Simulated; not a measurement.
# F-GeGe-F chair monolayer in a perpendicular field, part 2 of 2

What dipole does a perpendicular field induce in the F-GeGe-F chair monolayer? A positive field points along +c.

Plane-wave DFT, PBE-D3(BJ), built-in PAW.

So far. Step 2 (Relaxing the slab): The lattice constant a goes from 3.960 to 4.245 Å.

### 3. Atoms held, field 0, start network

A sawtooth potential applies the field, turning back in the middle of the vacuum. With the dipole correction the typed value is the field outside the slab. The induced dipole is small, so the SCF threshold is tight.

The cell differs from the one that the last finished run ended in (c 39.640 → 22.134 Å).

Input file input.yaml:

```yaml
crystal:
  lattice:
    - [4.2453882478, 0.0, 0.0]
    - [-2.1226941239, 3.6766140715, 0.0]
    - [0.0, 0.0, 22.1335053915]
  atoms:
    - { symbol: F, position: [0.6666666667, 0.3333333333, 0.4066233451] }
    - { symbol: Ge, position: [0.6666666667, 0.3333333333, 0.486603163] }
    - { symbol: Ge, position: [0.3333333333, 0.6666666667, 0.513396837] }
    - { symbol: F, position: [0.3333333333, 0.6666666667, 0.5933766549] }
kpoints:
  mp_grid: { grid: [12, 12, 1] }
  band_path:
    path: [[0, 0, 0], [0.5, 0, 0], [0.33333333, 0.33333333, 0], [0, 0, 0]]
    npoints: 16
hamiltonian:
  xc: pbe
  dispersion: d3bj
scf:
  occupations: { method: fermi_dirac, width: 0.02585 }
  convergence: { dr2_threshold: 1.0e-10 }
efield:
  axis: 3
  dipole_correction: true
  ramp_position: 0.97
  ramp_width: 0.06
  amplitude: 0
output:
  dos: { projected: true, e_range: [-6, 5] }
  write_potential: true
  write_density: true
  volumetric_format: npy
  elf: true
```

Started as:

```
$ dft run input.yaml --threads 2 --pin off --max-ram 3072MiB --backend cpu --events-out ev --progress --plain --runs-dir out
```

Numbers of over 12 decimals in the logs are rounded to 6 here.

Log:

```text
[...]
Crystal: 4 atoms, lattice volume = 345.474 Å³
Basis set: ecut = 420 eV, 6715 PW (Γ)
Bands: 26, of which v1, the nominal top of the filled ones, is band 21 counted from 1 (20 counted from 0)
Symmetry: 6 space group operations
k-points: 19 of 144 (time reversal used)
[...]
SCF iter   1: F=—  HF=-10206.924118 eV  |F-HF|=—  |Δ(HF+E_count)|=         —  Δρ=2.00e-3  dr2=9.69e-3  ethr=1.77e-3  p=0.000 e·Å  D=5.47e-14 V/Å  ΔV_dip=-0.00 eV  dr2_dipole=2.98e-9  V_vac-E_F(+/−)=7.20/7.20 eV  ⟨swp⟩=7.0  Hψ=2421  notcnv=0
efield: sawtooth ramp at fractional position 0.9700 (set: `efield.ramp_position`, or a place that a band, a saddle search or an elastic batch's reference lends), width 0.0600; the density the first Hamiltonian is built on has a dipole p = 0.000 e·Å; the dipole correction subtracts the counter field D = 5.47e-14 V/Å, which shifts the + side's vacuum level by -0.00 eV against the − side's; the planar-averaged density in the ramp window peaks in size at 1.6e-5 e/Å³
[...]
SCF iter   2: F=—  HF=-10206.925779 eV  |F-HF|=—  |Δ(HF+E_count)|=   1.66e-3  Δρ=1.19e-3  dr2=3.60e-3  ethr=2.31e-5  p=0.000 e·Å  D=2.96e-5 V/Å  ΔV_dip=-0.00 eV  dr2_dipole=1.29e-8  V_vac-E_F(+/−)=7.02/7.02 eV  ⟨swp⟩=3.1  Hψ=1183  notcnv=0  defer=18
[...]
SCF iter   8: F=-10206.924543 eV  HF=-10206.924543 eV  |F-HF|=6.37e-11  |Δ(HF+E_count)|=   9.59e-9  Δρ=1.31e-7  dr2=4.69e-11  ethr=1.00e-12  p=0.000 e·Å  D=1.35e-7 V/Å  ΔV_dip=-0.00 eV  dr2_dipole=1.33e-12  V_vac-E_F(+/−)=7.06/7.06 eV  ⟨swp⟩=9.6  Hψ=1595  notcnv=0
SCF 1 converged in 8 iterations: F = -10206.924543 eV  dr2 = 4.69e-11
[...]
NSCF: frozen V_eff on 49 k-points
efield: sawtooth ramp at fractional position 0.9700 (kept from the solve that this one continues, or follows in the run), width 0.0600; the density the first Hamiltonian is built on has a dipole p = 0.000 e·Å; the dipole correction subtracts the counter field D = 1.35e-7 V/Å, which shifts the + side's vacuum level by -0.00 eV against the − side's; the planar-averaged density in the ramp window peaks in size at 1.7e-5 e/Å³
[...]
SCF converged after 8 iterations
Free energy (F): -10206.924543 eV
[...]
Internal energy: -10206.923857 eV  (E = F + TS)
E sigma→0 (E₀):  -10206.924200 eV
Entropy (-TS):   -0.000686 eV (-0.171 meV/atom)
Fermi energy:    -4.478470 eV
Dipole field:    D = -0.000001 V/Å  (p = -0.000002 e·Å, saw-weighted, corrected)
Work function:   Φ+ = 7.0649 eV   Φ− = 7.0649 eV
Levels:          The Fermi level and band energies are counted from a zero that moves with the ramp; work functions are not
[...]
--- Band table (eV; the first three rows and the last of 19) ---
  k-point 0: bands = [... 17 lower, -8.3159, -8.3159, -4.5602, -4.4840, -4.4840, -2.4939, -0.4969, -0.4969, ... 1 higher]
  k-point 1: bands = [... 17 lower, -8.3159, -8.3089, -5.5504, -4.5946, -3.5420, -2.3792, -0.5282, -0.2417, ... 1 higher]
  k-point 2: bands = [... 17 lower, -8.3172, -8.2921, -6.4425, -4.8497, -2.9026, -2.1198, -0.2730, 0.4383, ... 1 higher]
  k-point 18: bands = [... 17 lower, -8.4250, -7.9787, -7.9787, -6.5144, 0.0293, 0.0293, 1.0380, 1.0380, ... 1 higher]
```

Elapsed: 30 s, on 2 threads of Intel Xeon at 2.50GHz (Skylake/Cascade Lake), shared host; peak memory 0.64 GiB; 58 s of CPU time.

In the SCF lines HF is the Harris–Foulkes energy and dr2 the Hartree energy of the density residual, in eV; the loop may stop once dr2 is under the threshold and the program's other checks hold. Hψ counts applications of the Hamiltonian.

This step gave:

| Property | Result |
| --- | --- |
| energy at zero smearing | -10206.9242 eV |
| work function, upper face | 7.065 eV |
| dipole along the normal | -2.00e-6 e·Å |

Running mean over a fixed 2.5 Å (it still follows the layers) of the planar mean; the ramp of the sawtooth is left out. The electron's electrostatic potential energy less the Fermi level by z:

```
z (Å)  electron's electrostatic potential energy less the Fermi level (eV)
 2.95                                                                 7.06
 3.39                                                                 7.06
 3.84                                                                 7.06
 4.28                                                                 7.06
 4.72                                                                 7.06
 5.16                                                                 7.06
 5.61                                                                 7.06
 6.05                                                                 7.06
 6.49                                                                 7.06
 6.94                                                                 7.03
 7.38                                                                 6.77
 7.82                                                                 6.00
 8.26                                                                 5.12
 8.71                                                                 4.29
 9.15                                                                 2.73
 9.59                                                                0.335
10.03                                                                -2.09
10.48                                                                -3.67
10.92                                                                -4.43
11.21                                                                -4.43
11.66                                                                -3.67
12.10                                                                -2.09
12.54                                                                0.335
12.98                                                                 2.73
13.43                                                                 4.29
13.87                                                                 5.12
14.31                                                                 6.00
14.76                                                                 6.77
15.20                                                                 7.03
15.64                                                                 7.06
16.08                                                                 7.06
16.53                                                                 7.06
16.97                                                                 7.06
17.41                                                                 7.06
17.85                                                                 7.06
18.30                                                                 7.06
18.74                                                                 7.06
19.18                                                                 7.06
```

The density of states has structure finer than the step of the table below, so its rows give means over 0.2 eV, whole bins alone (the curve runs from -6 to 1.99 eV). Peaks (eV: height): -4.70: 18.0, -4.32: 8.56, -3.85: 32.3, -3.33: 5.05.

Density of states against energy, zero at the Fermi level; means over each step:

```
energy (eV)  density of states (states/eV a cell)
       -5.2                                     0
       -5.0                                  2.28
       -4.8                                  9.19
       -4.6                                  7.77
       -4.4                                  5.12
       -4.2                                  5.32
       -4.0                                  2.61
       -3.8                                  13.9
       -3.6                                  3.71
       -3.4                                  2.36
       -3.2                                  2.65
       -3.0                                  1.29
       -2.8                                 0.803
       -2.6                                 0.609
       -2.4                                 0.431
       -2.2                                 0.339
       -2.0                                 0.851
       -1.8                                  1.21
       -1.6                                  1.25
       -1.4                                  1.32
       -1.2                                  1.81
       -1.0                                  1.64
       -0.8                                  1.02
       -0.6                                 0.802
       -0.4                                 0.625
       -0.2                                 0.507
        0.0                                 0.159
        0.2                                0.0193
        0.4                                0.0381
        0.6                                0.0568
        0.8                                0.0757
        1.0                                 0.148
        1.2                                 0.198
        1.4                                 0.238
        1.6                                 0.719
        1.8                                  1.67
```

Projected DOS per atom over height of the atomic layer and energy from the Fermi level. Layers: F Ge Ge F from below.

Ten even steps from '_' (0.00 states/eV) to '@' (3.12 states/eV), each cell a mean:
```
__::::__
________
________
________
________
________
________
__....__
__::::__
__....__
__....__
________
________
..____..
--____--
%%____%%
@@____@@
**::::**
@@----@@
..____..
________
________
```
Columns: height of the atomic layer (Å) from 9 to 13.1 (not evenly spaced); rows upwards: energy from the Fermi level (eV) from -5.96 to 1.96.

Electronic bands along the path, in eV, zero at the Fermi level:

```
  point  band 18  band 19  band 20  band 21  band 22  band 23  band 24  band 25
      Γ    -3.84    -3.84    -0.08    -0.01    -0.01     1.98     3.98     3.98
halfway    -3.84    -3.79    -2.62    -0.65     1.79     2.58     5.13     5.87
      M    -3.85    -3.71    -3.33    -1.06     1.56     3.72     4.90     8.19
halfway    -3.91    -3.63    -3.37    -1.69     3.05     3.93     4.90     7.11
      K    -3.95    -3.50    -3.50    -2.04     4.51     4.51     5.52     5.52
halfway    -3.87    -3.76    -2.81    -1.10     2.49     3.13     4.21     6.69
      Γ    -3.84    -3.84    -0.08    -0.01    -0.01     1.98     3.98     3.98
```

Electrostatic potential energy in the ca plane at fractional y = 0.333, with atoms of F and Ge within 0.2 Å of it. With pseudopotentials it is smooth inside the atoms' cores, unlike the true potential.

Ten even steps from '0' (-35 eV) to '9' (3 eV), each cell a mean:
```
99999999999999999999998777788999999999999999
99999999999999999997787422478999999999999999
99999999999999999960025000057899999999999999
99999999999999999930003000047899999999999999
99999999999999999961035100158899999999999999
99999999999999999998887533578999999999999999
99999999999999999999998777788999999999999999
99999999999999999999999888888999999999999999
99999999999999999999999888778899999999999999
99999999999999999999999888778899999999999999
99999999999999999999998888888999999999999999
```
Columns run along c (16.0 Å, from fractional 0.09 to 0.81 of the cell; values clipped at the 3rd and 97th percentile), rows up along a (4.2 Å). Atoms in or near the plane, at fractional coordinates: F at (0.41, 0.67), Ge at (0.49, 0.67).

ELF in the ca plane at fractional y = 0.333, with atoms of F and Ge within 0.2 Å of it. It is the smooth field of the valence electrons, not physical close to the nuclei.

Ten even steps from '0' (0.00) to '9' (0.81), each cell a mean:
```
00000000000000000245421367863000000000000000
00000000000000001479963344564100000000000000
00000000000000002699994201354100000000000000
00000000000000002698685100254100000000000000
00000000000000002599984211354100000000000000
00000000000000001378862345664000000000000000
00000000000000000134311368862000100000000000
00000000000000000000000367752012210000000000
00000000000000000000000256642123321000000000
00000000000000000000000256642123321000000000
00000000000000000011000368752002210000000000
```
Columns run along c (16.0 Å, from fractional 0.09 to 0.81 of the cell), rows up along a (4.2 Å). Atoms in or near the plane, at fractional coordinates: F at (0.41, 0.67), Ge at (0.49, 0.67).

Valence density in the ca plane at fractional y = 0.333, with atoms of F and Ge within 0.2 Å of it. It is the smooth field of the valence electrons, not physical close to the nuclei.

Ten steps, logarithmic in the rise over the least value, from '0' (0 e/Å³) to '9' (31 e/Å³), each cell a mean:
```
00000000000000000000000011100000000000000000
00000000000000000012321123210000000000000000
00000000000000000136642477410000000000000000
00000000000000000147753599520000000000000000
00000000000000000035642367410000000000000000
00000000000000000012211122210000000000000000
00000000000000000000000011100000000000000000
00000000000000000000000001100000000000000000
00000000000000000000000000100000000000000000
00000000000000000000000000100000000000000000
00000000000000000000000001100000000000000000
```
Columns run along c (16.0 Å, from fractional 0.09 to 0.81 of the cell), rows up along a (4.2 Å). Atoms in or near the plane, at fractional coordinates: F at (0.41, 0.67), Ge at (0.49, 0.67).

The work function of the upper face is 7.06 eV.

### 4. Single point, field 0.1 V/Å

Edit input.yaml of step 3 so:

```diff
@@ -24,7 +24,6 @@
   dipole_correction: true
-  ramp_position: 0.97
-  ramp_width: 0.06
-  amplitude: 0
+  ramp_position: 0.9322
+  ramp_width: 0.1355
+  amplitude: 0.1
 output:
-  dos: { projected: true, e_range: [-6, 5] }
   write_potential: true
@@ -32,2 +31 @@
   volumetric_format: npy
-  elf: true
```

Log:

```text
[...]
Crystal: 4 atoms, lattice volume = 345.474 Å³
Basis set: ecut = 420 eV, 6715 PW (Γ)
Bands: 26, of which v1, the nominal top of the filled ones, is band 21 counted from 1 (20 counted from 0)
Symmetry: 6 space group operations
k-points: 19 of 144 (time reversal used)
[...]
k-point 0: bands = [... 17 lower, -8.3062, -8.3062, -4.5602, -4.4840, -4.4840, -2.4944, -0.4969, -0.4969, ... 1 higher]
  k-point 1: bands = [... 17 lower, -8.3068, -8.3014, -5.5504, -4.5946, -3.5421, -2.3797, -0.5283, -0.2418, ... 1 higher]
  k-point 2: bands = [... 17 lower, -8.3095, -8.2880, -6.4423, -4.8496, -2.9028, -2.1201, -0.2731, 0.4382, ... 1 higher]
  k-point 18: bands = [... 17 lower, -8.4234, -8.0063, -7.9492, -6.5140, 0.0244, 0.0338, 1.0330, 1.0429, ... 1 higher]
[key lines of the parts left out:]
SCF converged after 12 iterations
Free energy (F): -10206.926025 eV
Fermi energy:    -4.478454 eV
Dipole field:    D = 0.015528 V/Å  (p = 0.029646 e·Å, saw-weighted, corrected)
```

The job ended after 33 s (2 threads; peak memory 0.57 GiB; 64 s of CPU time).

The dipole is 0.0296 e·Å.

### 5. Atoms held, field -0.1 V/Å

Edit input.yaml of step 4 so:

```diff
@@ -26,3 +26,3 @@
   ramp_width: 0.1355
-  amplitude: 0.1
+  amplitude: -0.1
 output:
```

Log:

```text
[...]
Crystal: 4 atoms, lattice volume = 345.474 Å³
Basis set: ecut = 420 eV, 6715 PW (Γ)
Bands: 26, of which v1, the nominal top of the filled ones, is band 21 counted from 1 (20 counted from 0)
Symmetry: 6 space group operations
k-points: 19 of 144 (time reversal used)
[...]
k-point 0: bands = [... 17 lower, -8.3064, -8.3064, -4.5604, -4.4842, -4.4842, -2.4946, -0.4971, -0.4971, ... 1 higher]
  k-point 1: bands = [... 17 lower, -8.3070, -8.3016, -5.5506, -4.5948, -3.5422, -2.3799, -0.5285, -0.2420, ... 1 higher]
  k-point 2: bands = [... 17 lower, -8.3097, -8.2882, -6.4425, -4.8498, -2.9030, -2.1203, -0.2733, 0.4380, ... 1 higher]
  k-point 18: bands = [... 17 lower, -8.4236, -8.0065, -7.9494, -6.5141, 0.0242, 0.0336, 1.0328, 1.0427, ... 1 higher]
[key lines of the parts left out:]
SCF converged after 12 iterations
Free energy (F): -10206.926025 eV
Fermi energy:    -4.478641 eV
Dipole field:    D = -0.015528 V/Å  (p = -0.029646 e·Å, saw-weighted, corrected)
```

It took 32 s on 2 threads; peak memory 0.59 GiB.

The dipole is -0.0296 e·Å.

### 6. Response, atoms held

This step: plane-wave DFT, PBE-D3(BJ), built-in PAW; response to a field along the normal, atoms held.

The dipoles give the slope, and the difference of two potentials shows where the field is screened.

This step gave:

* equivalent conductor thickness p/(ε₀AE): 3.437 Å
* distance between the outer atoms: 4.134 Å

The dipole of the cell by applied field:

```
applied field (V/Å)  dipole of the cell (e·Å)
            -0.1000                   -0.0296
             0.0000                   -2.0e-6
             0.1000                    0.0296
```

Local field over the applied field, running mean. From the potentials at -0.1 and 0.1 V/Å; running mean over 2.5 Å. Local field over applied field against z:

```
z (Å)  local field over applied field
  4.5                           1.000
  5.0                           1.000
  5.5                           1.000
  6.0                           0.998
  6.5                           0.993
  7.0                           0.971
  7.5                           0.913
  8.0                           0.821
  8.5                           0.712
  9.0                           0.600
  9.5                           0.463
 10.0                           0.329
 10.5                           0.249
 11.0                           0.234
 11.5                           0.240
 12.0                           0.301
 12.5                           0.424
 13.0                           0.566
 13.5                           0.683
 14.0                           0.793
 14.5                           0.890
 15.0                           0.960
 15.5                           0.989
 16.0                           0.997
 16.5                           0.999
 17.0                           1.000
 17.5                           1.000
 18.0                           1.000
```

The induced electron density oscillates, so the rows of the table below give means over windows of 0.5 Å about each position, cut where the curve ends. Its maxima inside the range that stand out by 2 % of the span (Å: e/Å³ per V/Å): 8.56: 0.00280, 9.30: 0.00159, 10.48: 0.00338, 12.39: 7.6e-5, 13.13: -4.4e-4. Its minima: 9.00: 4.4e-4, 9.74: -7.6e-5, 11.66: -0.00338, 12.84: -0.00159, 13.58: -0.00280.

Electrons, planar mean, per unit field. The induced electron density by z; means over each step:

z (Å), induced electron density (e/Å³ per V/Å) and a bar from the least value:
```
      5.0    0.00000 ##############
      5.5    0.00000 ##############
      6.0    0.00001 ##############
      6.5    0.00002 ##############
      7.0    0.00011 ###############
      7.5    0.00044 #################
      8.0    0.00142 ######################
      8.5    0.00251 ############################
      9.0    0.00114 ####################
      9.5    0.00059 #################
     10.0    0.00102 ####################
     10.5    0.00294 ##############################
     11.0    0.00047 #################
     11.5   -0.00267 
     12.0   -0.00173 #####
     12.5   -0.00028 #############
     13.0   -0.00107 #########
     13.5   -0.00226 ##
     14.0   -0.00183 #####
     14.5   -0.00062 ###########
     15.0   -0.00016 #############
     15.5   -0.00004 ##############
     16.0   -0.00001 ##############
     16.5    0.00000 ##############
     17.0    0.00000 ##############
```

By hand: between -0.1 and 0.1 V/Å the dipole changes by 0.05929 e·Å, a slope of 0.2965 e·Å²/V. A perfect conductor of thickness t has p = ε₀AEt, so t = 180.95 × 0.2965 / 15.609 = 3.44 Å (e/ε₀ = 180.95 V·Å, A in Å²).

The induced dipole is that of a conductor 3.44 Å thick.

### 7. Summary of results

* gap without field: none
* work function, upper face: 7.06 eV
* equivalent conductor thickness, atoms held: 3.44 Å

**Reading.** The induced dipole equals that of a perfect conductor 3.44 Å thick, while the outer atoms lie 4.13 Å apart. There is no gap over 0.03 eV, with or without the field. Spin-orbit coupling is left out.

[Logs are printed without paths, hosts, clocks, repeated set-up lines and the standing remarks that a program may print on its own settings, such as how far it seeks lower states.]

[Hosts, paths, dates, database ids (printed as entryN), source tags and the programs' standing remarks are cut or masked in the printed files.]

[Maps of the electrostatic potential energy from the program leave out the sawtooth potential of an applied field or a dipole correction, so their vacuum need not be flat; planar profiles and work functions include it.]

[The density of states shown here was stored with 400 of the rows of the run's finer table, so its peaks can read low, often by over a quarter, or be missed, and its means over a window can be off by a tenth or more.]
